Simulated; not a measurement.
# Decaying states in the gap of Bi2Te2ICl, part 3 of 3

Aim: relax a made-up compound, Bi2Te2ICl, and see how good a tunnel barrier it would be. It is built by putting I for Br, Te for O in the Bi2BrClO2 structure of space group P4mm, with the volume rescaled by atomic radii. The parent structure comes from the Materials Project.

PBE DFT, plane waves, PAW files (the session's first sound run).

So far, gap on path (eV): step 3 (the bulk crystal and its band edges) 0.635.

The structure was built from a prototype and need not be the compound's stable phase.

**6. Band edges at another level**

This step: PBEsol DFT, plane waves, PAW files.

The edges again with PBEsol, at the same atoms.

File input.yaml:

```yaml
crystal:
  lattice:
    - [6.0181429844, 0.0, 0.0]
    - [0.0, 6.0181429844, 0.0]
    - [0.0, 0.0, 6.8151023526]
  atoms:
    - { symbol: Bi, position: [0.5, 0.5, 0.8447594279] }
    - { symbol: Bi, position: [0.0, 0.0, 0.1338074969] }
    - { symbol: I, position: [0.0, 0.0, 0.5563336173] }
    - { symbol: Cl, position: [0.5, 0.5, 0.475476434] }
    - { symbol: Te, position: [0.0, 0.5, -0.005188488] }
    - { symbol: Te, position: [0.5, 0.0, -0.005188488] }
kpoints:
  mp_grid: { grid: [6, 6, 4] }
  band_path: { path: [VBM, CBM], npoints: 30 }
scf:
  occupations: { method: fixed }
hamiltonian:
  xc: pbesol
output:
  eigenvalues: true
```

Run with:

```console
$ dft run input.yaml --threads 2 --pin off --max-ram 4096MiB --backend cpu --events-out ev --progress --plain --runs-dir out
```

Wall time 61 s (2 threads of Intel Xeon 6975P-C (Granite Rapids), shared host); peak memory 0.7 GiB.

This step gave:

- free energy: -46781.6632 eV
- Fermi energy: 4.856 eV
- gap on the k-mesh: 0.5983 eV
- gap on path: 0.5943 eV, by band count; negative where bands overlap
- direct gap on path: 0.7891 eV

The electronic bands at the labelled points (eV, zero at the Fermi level (highest filled level under fixed occupations); v1 is the highest filled band, c1 the lowest empty one):

```
  point     v4     v3     v2     v1    c1    c2    c3    c4
    VBM  -0.41  -0.35  -0.31   0.00  1.03  1.03  1.99  1.99
halfway  -0.77  -0.67  -0.40  -0.35  0.95  1.45  1.62  1.96
    CBM  -1.18  -1.00  -0.34  -0.19  0.59  0.93  2.13  2.25
```

The searched edges give 0.594 eV, against 0.598 eV on the mesh.

**7. Complex bands at another level**

This step: PBEsol DFT, plane waves, PAW files; complex bands by layer matching along the plane's normal.

The complex bands at that level, over its own gap, at (0, 0) and (0.3438, 0.3438).

File input.yaml:

```yaml
crystal:
  lattice:
    - [6.018142984, 0.0, 0.0]
    - [0.0, 6.018142984, 0.0]
    - [0.0, 0.0, 6.815102353]
  atoms:
    - { symbol: Bi, position: [0.5, 0.5, 0.8447594279] }
    - { symbol: Bi, position: [0.0, 0.0, 0.1338074969] }
    - { symbol: I, position: [0.0, 0.0, 0.5563336173] }
    - { symbol: Cl, position: [0.5, 0.5, 0.475476434] }
    - { symbol: Te, position: [0.0, 0.5, 0.994811512] }
    - { symbol: Te, position: [0.5, 0.0, 0.994811512] }
kpoints:
  mp_grid: { grid: [4, 4, 4] }
scf:
  occupations: { method: fixed }
hamiltonian:
  xc: pbesol
output:
  eigenvalues: true
  transmission:
    leads: [[0, 0]]
    kpoints: [[0.0, 0.0], [0.3438, 0.3438]]
    e_range: [-1.0, 1.59]
    de: 0.05
```

The job ended after 1.8 min (2 threads; peak memory 1.2 GiB; 2.7 min of CPU time).

Numbers from this step:

```
free energy                                               : -46781.6477 eV
Fermi energy                                              : 4.859 eV
gap on the k-mesh                                         : 0.6538 eV
level to which the leads are filled                       : 0.3269 eV from the Fermi level
decay constant at the filling level, zone centre          : 0.2049 Å⁻¹
decay constant at the filling level, slowest listed point : 0.0967 Å⁻¹
```

K parallel (0, 0); values up to 1.5 1/Å, a degenerate pair printed once or twice; energies at which all values exceed this have no row. Im kz of the slowest decaying states against energy, zero at the highest filled level on the SCF mesh:

```
energy (eV)  decay 1 (Å⁻¹)  decay 2 (Å⁻¹)  decay 3 (Å⁻¹)  decay 4 (Å⁻¹)
     -1.000          0.293          0.412          0.484          0.584
     -0.800          0.169          0.281          0.378          0.428
     -0.600         0.0444          0.268          0.269          0.442
     -0.400          0.182          0.257          0.311          0.318
     -0.200          0.245          0.245          0.346          0.412
      0.000          0.232          0.286          0.360          0.461
      0.200          0.217          0.315          0.365          0.458
      0.400          0.201          0.336          0.364          0.439
      0.600          0.181          0.351          0.358          0.419
      0.800          0.158          0.348          0.360          0.398
      1.000          0.128          0.334          0.365          0.376
      1.200         0.0849          0.315          0.351          0.366
      1.400          0.291          0.324          0.363          0.534
```

K parallel (0.3438, 0.3438); values up to 1.5 1/Å, a degenerate pair printed once or twice; energies at which all values exceed this have no row. Im kz of the slowest decaying states against energy, zero at the highest filled level on the SCF mesh:

```
energy (eV)  decay 1 (Å⁻¹)  decay 2 (Å⁻¹)  decay 3 (Å⁻¹)  decay 4 (Å⁻¹)
      -1.00          0.182          0.225          0.297          0.684
      -0.85          0.178          0.264          0.296          0.696
      -0.75          0.164          0.285          0.292          0.701
      -0.60          0.141          0.141          0.285          0.288
      -0.50          0.113          0.200          0.264          0.280
      -0.35          0.129          0.236          0.271          0.340
      -0.25          0.194          0.246          0.266          0.427
      -0.10         0.0843          0.257          0.272          0.304
       0.00          0.106          0.252          0.301          0.336
       0.15          0.113          0.243          0.331          0.380
       0.30          0.103          0.231          0.353          0.431
       0.40         0.0883          0.220          0.364          0.475
       0.55         0.0432          0.197          0.376          0.451
       0.65          0.175          0.382          0.445          0.507
       0.80          0.124          0.387          0.440          0.513
       0.90         0.0548          0.389          0.436          0.515
       1.05          0.388          0.429          0.516          0.625
       1.15          0.386          0.423          0.516          0.609
       1.30          0.378          0.408          0.515          0.582
       1.40          0.142          0.370          0.392          0.513
       1.55          0.279          0.334          0.354          0.508
```

K parallel (0.3438, 0.3438). Table of Re kz of states that move upwards by energy, zero at the highest filled level on the SCF mesh:

```
energy (eV)  channel 1 (Å⁻¹)  channel 2 (Å⁻¹)  channel 3 (Å⁻¹)
      -1.00           -0.325            0.407                -
      -0.95           -0.301                -                -
      -0.85           -0.246                -                -
      -0.80           -0.211                -                -
      -0.70          -0.0976                -                -
      -0.65                -                -                -
      -0.60                -                -                -
      -0.50                -                -                -
      -0.45                -                -                -
      -0.40           -0.113            0.151            0.247
      -0.30            0.344                -                -
      -0.25            0.383                -                -
      -0.15                -                -                -
      -0.10                -                -                -
      -0.05                -                -                -
       0.00                -                -                -
       0.05                -                -                -
       0.10                -                -                -
       0.15                -                -                -
       0.25                -                -                -
       0.30                -                -                -
       0.40                -                -                -
       0.45                -                -                -
       0.50                -                -                -
       0.60           -0.439                -                -
       0.65           -0.406                -                -
       0.70           -0.385                -                -
       0.80           -0.352                -                -
       0.85           -0.337                -                -
       0.95           -0.401           -0.305                -
       1.00           -0.361           -0.286                -
       1.05           -0.334           -0.265                -
       1.15           -0.298           -0.211                -
       1.20           -0.285           -0.177                -
       1.25           -0.272           -0.137                -
       1.35           -0.250                -                -
       1.40           -0.239                -                -
       1.50           -0.217                -                -
       1.55           -0.207                -                -
```

At the listed wavevectors the last open channel is at -0.20 eV and the next at +0.60 eV on the grid. At +0.35 eV, the grid energy nearest the filling level (the middle of the gap on the SCF mesh), the slowest state at the listed wavevectors decays with κ = 0.0967 Å⁻¹, its amplitude falling by e over 10 Å; the first such run, plane (001), gave 0.105 Å⁻¹ over as many of its listed wavevectors.

**8. Outcome**

* band gap: 0.635 eV
* least decay constant at mid-gap, normal to (001): 0.105 Å⁻¹
* least decay constant at mid-gap, normal to (100): 0.0921 Å⁻¹
* least decay constant, PBEsol: 0.0967 Å⁻¹

What this shows: With PBE, the slowest decay at the wavevectors tried is κ = 0.0921 Å⁻¹, normal to (100). Through such a film the transmission near mid-gap falls as exp(−2κd), a factor of ten every 13 Å. The directions tried decay at nearly the same rate. A free electron under a barrier of half the gap would need a mass of 0.10 mₑ to decay at this rate. The slowest decay isn't at the zone centre. With PBEsol the gap goes from 0.635 to 0.594 eV and the decay constant, over the first 2 listed wavevectors, from 0.105 to 0.0967 Å⁻¹. The compound is made up by substitution; its stability against other phases and against distortions of the cell's symmetry was not tested. A semilocal functional narrows gaps, while spin-orbit coupling, left out here, narrows them in compounds of heavy elements, so the error in κ can go either way.

[Logs are printed without paths, hosts, clocks, repeated set-up lines and the standing remarks that a program may print on its own settings, such as how far it seeks lower states.]

[Hosts, paths, dates, database ids (printed as entryN), source tags and the programs' standing remarks are cut or masked in the printed files.]

[New means built here by substitution; the compound itself may be known and measured.]
